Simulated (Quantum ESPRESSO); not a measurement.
# Carriers in SnCl2 (invented, CdI2 type), part 4 of 5

Wanted: the gap, valleys, effective masses and constant-relaxation-time transport of SnCl2 (invented, CdI2 type).

Quantum ESPRESSO 7.5; DFT PBEsol, scalar-relativistic, plane waves, PseudoDojo norm-conserving pseudopotentials.

So far, gap on the ground-state mesh (eV): step 2 (a first look on a coarse mesh) 2.25; step 3 (relaxation) 2.06. The relaxed cell has a = 4.172, c = 6.155 Å (conventional setting).

### Step 5. Bands over the whole zone

A mesh of 18×18×10 points at fixed density shows where the extrema lie and feeds the interpolation.

nscf.in reads:

```
&CONTROL
  verbosity = 'high'
  calculation = 'nscf'
  prefix      = 'x'
  outdir      = './tmp'
  pseudo_dir  = './pseudo'
/
&SYSTEM
  nbnd = 23
  ibrav       = 0
  nat         = 3
  ntyp        = 2
  ecutwfc     = 72.0
  occupations = 'fixed'
/
&ELECTRONS
  diago_full_acc = .true.
  diago_thr_init = 1.0d-9
  conv_thr         = 1.0d-12
  mixing_beta      = 0.7
  electron_maxstep = 100
/
ATOMIC_SPECIES
 Sn    118.7100  Sn.upf
 Cl     35.4500  Cl.upf
CELL_PARAMETERS angstrom
     4.172219338    0.000000000    0.000000000
    -2.086109669    3.613247937    0.000000000
     0.000000000    0.000000000    6.154835671
ATOMIC_POSITIONS crystal
 Sn     0.000000000   0.000000000   0.000000000
 Cl     0.333333333   0.666666667   0.245256746
 Cl     0.666666667   0.333333333   0.754743254
K_POINTS automatic
 18 18 10 0 0 0
```

The run is started by

```sh
> OMP_NUM_THREADS=1 mpirun -n 4 pw.x -nk 4 -in nscf.in > nscf.out
```

Output:

```text
[banner, memory and clock lines left out]
Program PWSCF v.7.5

     Atomic positions and unit cell read from directory:
     ./tmp/x.save/

     Message from routine setup:
     using ibrav=0 with symmetry is DISCOURAGED, use correct ibrav instead

     G-vector sticks info

     bravais-lattice index     =            0
     lattice parameter (alat)  =       7.8844  a.u.
     unit-cell volume          =     626.1494 (a.u.)^3
     number of atoms/cell      =            3
     number of atomic types    =            2
     number of electrons       =        28.00
     number of Kohn-Sham states=           23
     kinetic-energy cutoff     =      72.0000  Ry
     charge density cutoff     =     288.0000  Ry
     Exchange-correlation= PBESOL
                           (   1   4  10   8   0   0   0)

     celldm(1)=   7.884352  celldm(2)=   0.000000  celldm(3)=   0.000000
     celldm(4)=   0.000000  celldm(5)=   0.000000  celldm(6)=   0.000000

     crystal axes: (cart. coord. in units of alat)
               a(1) = (   1.000000   0.000000   0.000000 )
               a(2) = (  -0.500000   0.866025   0.000000 )
               a(3) = (   0.000000   0.000000   1.475195 )

     reciprocal axes: (cart. coord. in units 2 pi/alat)
               b(1) = (  1.000000  0.577350 -0.000000 )
               b(2) = (  0.000000  1.154701  0.000000 )
               b(3) = (  0.000000 -0.000000  0.677877 )

     PseudoPot. # 1 for Sn read from file:
     ./pseudo/Sn.upf
     Pseudo is Norm-conserving + core correction, Zval = 14.0
     Using radial grid of 1628 points,  6 beta functions with:
                l(1) =   0
                l(2) =   0
                l(3) =   1
                l(4) =   1
                l(5) =   2
                l(6) =   2

     PseudoPot. # 2 for Cl read from file:
     ./pseudo/Cl.upf
     Pseudo is Norm-conserving + core correction, Zval =  7.0
     Using radial grid of 1028 points,  6 beta functions with:
                l(1) =   0
                l(2) =   0
                l(3) =   1
                l(4) =   1
                l(5) =   2
                l(6) =   2

     atomic species   valence    mass     pseudopotential
     Sn               14.00   118.71000     Sn( 1.00)
     Cl                7.00    35.45000     Cl( 1.00)

     12 Sym. Ops., with inversion, found

   Cartesian axes

     site n.     atom                  positions (alat units)
         1        Sn     tau(   1) = (   0.0000000   0.0000000   0.0000000  )
         2        Cl     tau(   2) = (  -0.0000000   0.5773503   0.3618014  )
         3        Cl     tau(   3) = (   0.5000000   0.2886751   1.1133932  )

   Crystallographic axes

     site n.     atom                  positions (cryst. coord.)
         1        Sn     tau(   1) = (  0.0000000  0.0000000  0.0000000  )
         2        Cl     tau(   2) = (  0.3333333  0.6666667  0.2452567  )
         3        Cl     tau(   3) = (  0.6666667  0.3333333  0.7547433  )

     number of k points=   330
                       cart. coord. in units 2pi/alat
        k(    1) = (   0.0000000   0.0000000   0.0000000), wk =   0.0006173
        k(    2) = (   0.0000000   0.0000000   0.0677877), wk =   0.0012346
        k(    3) = (   0.0000000   0.0000000   0.1355753), wk =   0.0012346
        k(    4) = (   0.0000000   0.0000000   0.2033630), wk =   0.0012346
        k(    5) = (   0.0000000   0.0000000   0.2711507), wk =   0.0012346
        k(    6) = (   0.0000000   0.0000000  -0.3389383), wk =   0.0006173
        [...]

                       cryst. coord.
        k(    1) = (   0.0000000   0.0000000   0.0000000), wk =   0.0006173
        k(    2) = (   0.0000000   0.0000000   0.1000000), wk =   0.0012346
        k(    3) = (   0.0000000   0.0000000   0.2000000), wk =   0.0012346
        k(    4) = (   0.0000000   0.0000000   0.3000000), wk =   0.0012346
        k(    5) = (   0.0000000   0.0000000   0.4000000), wk =   0.0012346
        k(    6) = (   0.0000000   0.0000000  -0.5000000), wk =   0.0006173
        [...]

     Dense  grid:    51639 G-vectors     FFT dimensions: (  45,  45,  64)

     Dynamical RAM for                 wfc:       2.27 MB

     Dynamical RAM for     wfc (w. buffer):       2.27 MB

     Dynamical RAM for           str. fact:       1.58 MB

     Dynamical RAM for           local pot:       0.00 MB

     Dynamical RAM for          nlocal pot:       5.32 MB

     Dynamical RAM for                qrad:       2.73 MB

     Dynamical RAM for          rho,v,vnew:       5.33 MB

     Dynamical RAM for           G-vectors:       3.35 MB

     Dynamical RAM for          h,s,v(r/c):       0.10 MB

     Dynamical RAM for          <psi|beta>:       0.02 MB

     Dynamical RAM for                 psi:       4.53 MB

     Dynamical RAM for                hpsi:       4.53 MB

     Dynamical RAM for      wfcinit/wfcrot:       4.55 MB

     The potential is recalculated from file :
     ./tmp/x.save/charge-density

     Starting wfcs are   17 randomized atomic wfcs +    6 random wfcs

     Band Structure Calculation
     Davidson diagonalization with overlap

     Computing kpt #:     1  of    83 on this pool

     Computing kpt #:     2  of    83 on this pool

     Computing kpt #:     3  of    83 on this pool

     Computing kpt #:     4  of    83 on this pool

     Computing kpt #:     5  of    83 on this pool

     Computing kpt #:     6  of    83 on this pool

     Computing kpt #:     7  of    83 on this pool

     Computing kpt #:     8  of    83 on this pool

     Computing kpt #:     9  of    83 on this pool

     Computing kpt #:    10  of    83 on this pool

     Computing kpt #:    11  of    83 on this pool

     Computing kpt #:    12  of    83 on this pool

     Computing kpt #:    13  of    83 on this pool

     Computing kpt #:    14  of    83 on this pool

     Computing kpt #:    15  of    83 on this pool

     Computing kpt #:    16  of    83 on this pool

[...]
Computing kpt #:    76  of    83 on this pool

     Computing kpt #:    77  of    83 on this pool

     Computing kpt #:    78  of    83 on this pool

     Computing kpt #:    79  of    83 on this pool

     Computing kpt #:    80  of    83 on this pool

     Computing kpt #:    81  of    83 on this pool

     Computing kpt #:    82  of    83 on this pool

     Computing kpt #:    83  of    83 on this pool

     ethr =  1.00E-09,  avg # of iterations = 44.6

     End of band structure calculation

          k = 0.0000 0.0000 0.0000 (  6487 PWs)   bands (ev):

   -17.3884 -17.3749 -17.3749 -17.3674 -17.3674 -11.4903 -10.9272  -2.7555
     0.9209   0.9209   0.9578   0.9578   1.5052   1.9890   5.4863   7.2313
     7.2313  10.4910  12.1775  12.1775  12.2246  13.3449  13.7573

          k = 0.0000 0.0000 0.0678 (  6487 PWs)   bands (ev):

   -17.3884 -17.3749 -17.3749 -17.3674 -17.3674 -11.4830 -10.9363  -2.7424
     0.9072   0.9072   0.9729   0.9729   1.3756   2.1203   5.4687   7.2207
     7.2207  10.5428  12.1242  12.1242  12.2046  13.4265  13.8287

          k = 0.0000 0.0000 0.1356 (  6499 PWs)   bands (ev):

   -17.3884 -17.3749 -17.3749 -17.3674 -17.3674 -11.4626 -10.9613  -2.7075
     0.8869   0.8869   0.9969   0.9969   1.1554   2.3455   5.4213   7.1931
     7.1931  10.6961  11.9990  11.9990  12.1661  13.6123  14.0383

          k = 0.0000 0.0000 0.2034 (  6494 PWs)   bands (ev):

   -17.3883 -17.3749 -17.3749 -17.3674 -17.3674 -11.4342 -10.9954  -2.6630
     0.8705   0.8705   0.9588   1.0180   1.0180   2.5497   5.3594   7.1598
     7.1598  10.9445  11.8654  11.8654  12.1094  13.6890  13.8886

     [... levels at further points cut ...]
          k =-0.2778 0.5453-0.2712 (  6450 PWs)   bands (ev):

   -17.3934 -17.3866 -17.3765 -17.3628 -17.3575 -10.9425 -10.8910  -3.2636
    -0.6931  -0.5762  -0.0944   1.2065   1.2895   3.1754   7.1464   7.3585
     7.8031  11.1010  11.4966  11.8688  12.8857  13.4867  13.7955

     highest occupied, lowest unoccupied level (ev):     3.2281    5.2852

     XML data file, pseudopotentials, collected wavefunctions
```

Run time: 2.6 min. Hardware: 4 MPI ranks of Arm Neoverse V1, shared host; peak memory 0.09 GiB.

This step gave:

```
gap on the band mesh : 2.057 eV
```

### Step 6. Bands along a path

The levels are followed along a path through the zone.

A path through the symmetry points, for the eye.

bands.in, as its differences from nscf.in of step 5:

```diff
@@ -2,3 +2,3 @@
   verbosity = 'high'
-  calculation = 'nscf'
+  calculation = 'bands'
   prefix      = 'x'
@@ -33,3 +33,12 @@
  Cl     0.666666667   0.333333333   0.754743254
-K_POINTS automatic
- 18 18 10 0 0 0
+K_POINTS crystal
+ 75
+   0.000000000  0.000000000  0.000000000 1
+   0.062500000  0.000000000  0.000000000 1
+   0.125000000  0.000000000  0.000000000 1
+   0.187500000  0.000000000  0.000000000 1
+   0.250000000  0.000000000  0.000000000 1
+   0.312500000  0.000000000  0.000000000 1
+   0.375000000  0.000000000  0.000000000 1
+   0.437500000  0.000000000  0.000000000 1
+      [... 67 more points cut here ...]
```

The run is started by

```sh
> OMP_NUM_THREADS=1 mpirun -n 4 pw.x -nk 4 -in bands.in > bands.out
```

Output:

```text
[banner, memory and clock lines left out]
Program PWSCF v.7.5

     Atomic positions and unit cell read from directory:
     ./tmp/x.save/

     Message from routine setup:
     using ibrav=0 with symmetry is DISCOURAGED, use correct ibrav instead

     G-vector sticks info

     bravais-lattice index     =            0
     lattice parameter (alat)  =       7.8844  a.u.
     unit-cell volume          =     626.1494 (a.u.)^3
     number of atoms/cell      =            3
     number of atomic types    =            2
     number of electrons       =        28.00
     number of Kohn-Sham states=           23
     kinetic-energy cutoff     =      72.0000  Ry
     charge density cutoff     =     288.0000  Ry
     Exchange-correlation= PBESOL
                           (   1   4  10   8   0   0   0)

     celldm(1)=   7.884352  celldm(2)=   0.000000  celldm(3)=   0.000000
     celldm(4)=   0.000000  celldm(5)=   0.000000  celldm(6)=   0.000000

     crystal axes: (cart. coord. in units of alat)
               a(1) = (   1.000000   0.000000   0.000000 )
               a(2) = (  -0.500000   0.866025   0.000000 )
               a(3) = (   0.000000   0.000000   1.475195 )

     reciprocal axes: (cart. coord. in units 2 pi/alat)
               b(1) = (  1.000000  0.577350 -0.000000 )
               b(2) = (  0.000000  1.154701  0.000000 )
               b(3) = (  0.000000 -0.000000  0.677877 )

     PseudoPot. # 1 for Sn read from file:
     ./pseudo/Sn.upf
     Pseudo is Norm-conserving + core correction, Zval = 14.0
     Using radial grid of 1628 points,  6 beta functions with:
                l(1) =   0
                l(2) =   0
                l(3) =   1
                l(4) =   1
                l(5) =   2
                l(6) =   2

     PseudoPot. # 2 for Cl read from file:
     ./pseudo/Cl.upf
     Pseudo is Norm-conserving + core correction, Zval =  7.0
     Using radial grid of 1028 points,  6 beta functions with:
                l(1) =   0
                l(2) =   0
                l(3) =   1
                l(4) =   1
                l(5) =   2
                l(6) =   2

     atomic species   valence    mass     pseudopotential
     Sn               14.00   118.71000     Sn( 1.00)
     Cl                7.00    35.45000     Cl( 1.00)

     12 Sym. Ops., with inversion, found

   Cartesian axes

     site n.     atom                  positions (alat units)
         1        Sn     tau(   1) = (   0.0000000   0.0000000   0.0000000  )
         2        Cl     tau(   2) = (  -0.0000000   0.5773503   0.3618014  )
         3        Cl     tau(   3) = (   0.5000000   0.2886751   1.1133932  )

   Crystallographic axes

     site n.     atom                  positions (cryst. coord.)
         1        Sn     tau(   1) = (  0.0000000  0.0000000  0.0000000  )
         2        Cl     tau(   2) = (  0.3333333  0.6666667  0.2452567  )
         3        Cl     tau(   3) = (  0.6666667  0.3333333  0.7547433  )

     number of k points=    75
                       cart. coord. in units 2pi/alat
        k(    1) = (   0.0000000   0.0000000   0.0000000), wk =   0.0266667
        k(    2) = (   0.0625000   0.0360844   0.0000000), wk =   0.0266667
        k(    3) = (   0.1250000   0.0721688   0.0000000), wk =   0.0266667
        k(    4) = (   0.1875000   0.1082532   0.0000000), wk =   0.0266667
        k(    5) = (   0.2500000   0.1443376   0.0000000), wk =   0.0266667
        k(    6) = (   0.3125000   0.1804220   0.0000000), wk =   0.0266667
        [...]

                       cryst. coord.
        k(    1) = (   0.0000000   0.0000000   0.0000000), wk =   0.0266667
        k(    2) = (   0.0625000   0.0000000   0.0000000), wk =   0.0266667
        k(    3) = (   0.1250000   0.0000000   0.0000000), wk =   0.0266667
        k(    4) = (   0.1875000  -0.0000000   0.0000000), wk =   0.0266667
        k(    5) = (   0.2500000   0.0000000   0.0000000), wk =   0.0266667
        k(    6) = (   0.3125000   0.0000000   0.0000000), wk =   0.0266667
        [...]

     Dense  grid:    51639 G-vectors     FFT dimensions: (  45,  45,  64)

     Dynamical RAM for                 wfc:       2.27 MB

     Dynamical RAM for     wfc (w. buffer):       2.27 MB

     Dynamical RAM for           str. fact:       1.58 MB

     Dynamical RAM for           local pot:       0.00 MB

     Dynamical RAM for          nlocal pot:       5.32 MB

     Dynamical RAM for                qrad:       2.73 MB

     Dynamical RAM for          rho,v,vnew:       5.33 MB

     Dynamical RAM for           G-vectors:       3.35 MB

     Dynamical RAM for          h,s,v(r/c):       0.10 MB

     Dynamical RAM for          <psi|beta>:       0.02 MB

     Dynamical RAM for                 psi:       4.53 MB

     Dynamical RAM for                hpsi:       4.53 MB

     Dynamical RAM for      wfcinit/wfcrot:       4.55 MB

     The potential is recalculated from file :
     ./tmp/x.save/charge-density

     Starting wfcs are   17 randomized atomic wfcs +    6 random wfcs

     Band Structure Calculation
     Davidson diagonalization with overlap

     Computing kpt #:     1  of    19 on this pool

     Computing kpt #:     2  of    19 on this pool

     Computing kpt #:     3  of    19 on this pool

     Computing kpt #:     4  of    19 on this pool

     Computing kpt #:     5  of    19 on this pool

     Computing kpt #:     6  of    19 on this pool

     Computing kpt #:     7  of    19 on this pool

     Computing kpt #:     8  of    19 on this pool
     c_bands:  1 eigenvalues not converged

     Computing kpt #:     9  of    19 on this pool

     Computing kpt #:    10  of    19 on this pool

     Computing kpt #:    11  of    19 on this pool

     Computing kpt #:    12  of    19 on this pool

     Computing kpt #:    13  of    19 on this pool

     Computing kpt #:    14  of    19 on this pool

     Computing kpt #:    15  of    19 on this pool

     Computing kpt #:    16  of    19 on this pool

     Computing kpt #:    17  of    19 on this pool

     Computing kpt #:    18  of    19 on this pool

     Computing kpt #:    19  of    19 on this pool

     ethr =  1.00E-09,  avg # of iterations = 46.8

     End of band structure calculation

          k = 0.0000 0.0000 0.0000 (  6487 PWs)   bands (ev):

   -17.3884 -17.3749 -17.3749 -17.3674 -17.3674 -11.4903 -10.9272  -2.7555
     0.9209   0.9209   0.9578   0.9578   1.5052   1.9890   5.4863   7.2313
     7.2313  10.4910  12.1775  12.1775  12.2246  13.3449  13.7573

          k = 0.0625 0.0361 0.0000 (  6481 PWs)   bands (ev):

   -17.3880 -17.3759 -17.3748 -17.3675 -17.3668 -11.4773 -10.9215  -2.7645
     0.7014   0.8060   0.9474   1.0426   1.4990   2.1497   5.5887   7.1236
     7.2644  10.6091  11.8269  12.2205  12.2395  13.2274  13.6967

          k = 0.1250 0.0722 0.0000 (  6457 PWs)   bands (ev):

   -17.3869 -17.3789 -17.3748 -17.3678 -17.3651 -11.4392 -10.9058  -2.7947
     0.3575   0.6536   0.7985   1.1106   1.4772   2.4552   5.8500   6.9083
     7.3536  10.8200  11.2449  12.2127  12.3444  13.1771  13.6556

          k = 0.1875 0.1083 0.0000 (  6469 PWs)   bands (ev):

   -17.3862 -17.3825 -17.3750 -17.3680 -17.3622 -11.3796 -10.8838  -2.8530
     0.0267   0.4925   0.5969   1.1490   1.4356   2.7203   6.1113   6.8284
     7.4730  10.6262  11.0209  12.0841  12.5437  13.5173  13.7737

     [... levels at further points cut ...]
          k = 0.3333 0.5774 0.0000 (  6480 PWs)   bands (ev):

   -17.3900 -17.3900 -17.3763 -17.3603 -17.3603 -10.9143 -10.9143  -3.3114
    -0.3914  -0.3914   0.0445   0.8633   0.8633   2.9760   7.6332   7.6332
     7.8851  10.3169  11.1599  11.1599  13.6992  13.6992  16.3201

     XML data file, pseudopotentials, collected wavefunctions
```

Wall time 39 s (4 MPI ranks); peak memory 0.09 GiB; 2.6 min of CPU time.

Electronic bands along the path, in eV, zero at the Fermi or highest occupied level of the dense run; v1 is the highest filled band, c1 the lowest empty one:

| point | v4 | v3 | v2 | v1 | c1 | c2 | c3 | c4 |
| --- | --- | --- | --- | --- | --- | --- | --- | --- |
| Γ | -2.27 | -2.27 | -1.72 | -1.24 | 2.26 | 4.00 | 4.00 | 7.26 |
| halfway | -2.82 | -2.06 | -1.86 | -0.36 | 2.96 | 3.86 | 4.36 | 6.96 |
| M | -3.00 | -2.16 | -2.08 | -0.45 | 3.04 | 4.56 | 4.92 | 6.14 |
| halfway | -3.01 | -2.33 | -2.20 | -0.32 | 3.60 | 4.55 | 4.83 | 6.50 |
| K | -3.18 | -2.37 | -2.37 | -0.25 | 4.41 | 4.41 | 4.66 | 7.09 |
| halfway | -2.47 | -2.42 | -1.88 | -0.27 | 3.48 | 3.55 | 4.53 | 7.04 |
| Γ | -2.27 | -2.27 | -1.72 | -1.24 | 2.26 | 4.00 | 4.00 | 7.26 |
| halfway | -2.22 | -2.22 | -2.18 | -0.78 | 2.16 | 3.95 | 3.95 | 7.58 |
| A | -2.37 | -2.19 | -2.19 | -0.49 | 2.06 | 3.90 | 3.90 | 8.41 |
| halfway | -2.49 | -2.26 | -2.18 | -0.42 | 3.00 | 4.13 | 4.39 | 7.10 |
| L | -2.61 | -2.25 | -2.11 | -0.55 | 3.14 | 4.67 | 4.75 | 6.78 |
| halfway | -3.03 | -2.06 | -1.96 | -0.25 | 3.52 | 4.38 | 4.62 | 7.28 |
| H | -3.41 | -1.93 | -1.93 | 0.00 | 4.01 | 4.01 | 4.54 | 8.37 |
| halfway | -2.63 | -2.15 | -2.14 | -0.33 | 3.32 | 3.93 | 4.52 | 7.18 |
| A | -2.37 | -2.19 | -2.19 | -0.49 | 2.06 | 3.90 | 3.90 | 8.41 |
| jump to L | -2.61 | -2.25 | -2.11 | -0.55 | 3.14 | 4.67 | 4.75 | 6.78 |
| halfway | -2.85 | -2.16 | -2.06 | -0.53 | 3.10 | 4.66 | 4.79 | 6.45 |
| M | -3.00 | -2.16 | -2.08 | -0.45 | 3.04 | 4.56 | 4.92 | 6.14 |
| jump to H | -3.41 | -1.93 | -1.93 | 0.00 | 4.01 | 4.01 | 4.54 | 8.37 |
| halfway | -3.30 | -2.13 | -2.13 | -0.12 | 4.21 | 4.21 | 4.60 | 7.54 |
| K | -3.18 | -2.37 | -2.37 | -0.25 | 4.41 | 4.41 | 4.66 | 7.09 |

The electronic bands as a text plot (rows in eV, shown from -4.2 to 6.1 only):

```
    5.9 |       +                                           +
    5.5 |
    5.1 |       +++                                        ++
    4.6 |    +++++++++++++             +++++++++++++    +++++++++
    4.2 |+++++      ++++  ++++++    ++++    +++++   ++       ++++
    3.8 |++++      +   ++  +++  ++++++       ++ ++++++++
    3.3 |         +      ++             +++++      +    +
    2.9 |  +++++++         +         +++            +    ++++
    2.5 |++                 ++      +                +
    2.0 |                     ++++++                  ++
    1.6 |
    1.2 |
    0.8 |
    0.3 |
   -0.1 |          *******                  *******          ****
   -0.5 |  ********       **     ***********       **********
   -1.0 |**                 *****
   -1.4 |
   -1.8 |******         ********           ********          *
   -2.3 |*************** ********************     *********** ***
   -2.7 |****          **  ***     *********      ***** ***
   -3.1 |  * **********   **         * *******  ** **   ***** ***
   -3.6 |   **    ********            **    **** ***         ****
   -4.0 |     *****                     **********      ******
         Γ      M    K        Γ   A       L   H       A|L  M|H  K
```

On this path the gap is indirect, 2.06 eV, with the valence top at H and the conduction bottom at A. The least direct gap is 2.54 eV.

[end of part 4 of 5]

[Launcher and loader lines and one remark on files are left out of these logs.]

[Logs are printed without paths, hosts, clocks, repeated set-up lines and the standing remarks that a program may print on its own settings, such as how far it seeks lower states.]

[Hosts, paths, dates, database ids (printed as entryN), source tags and the programs' standing remarks are cut or masked in the printed files.]
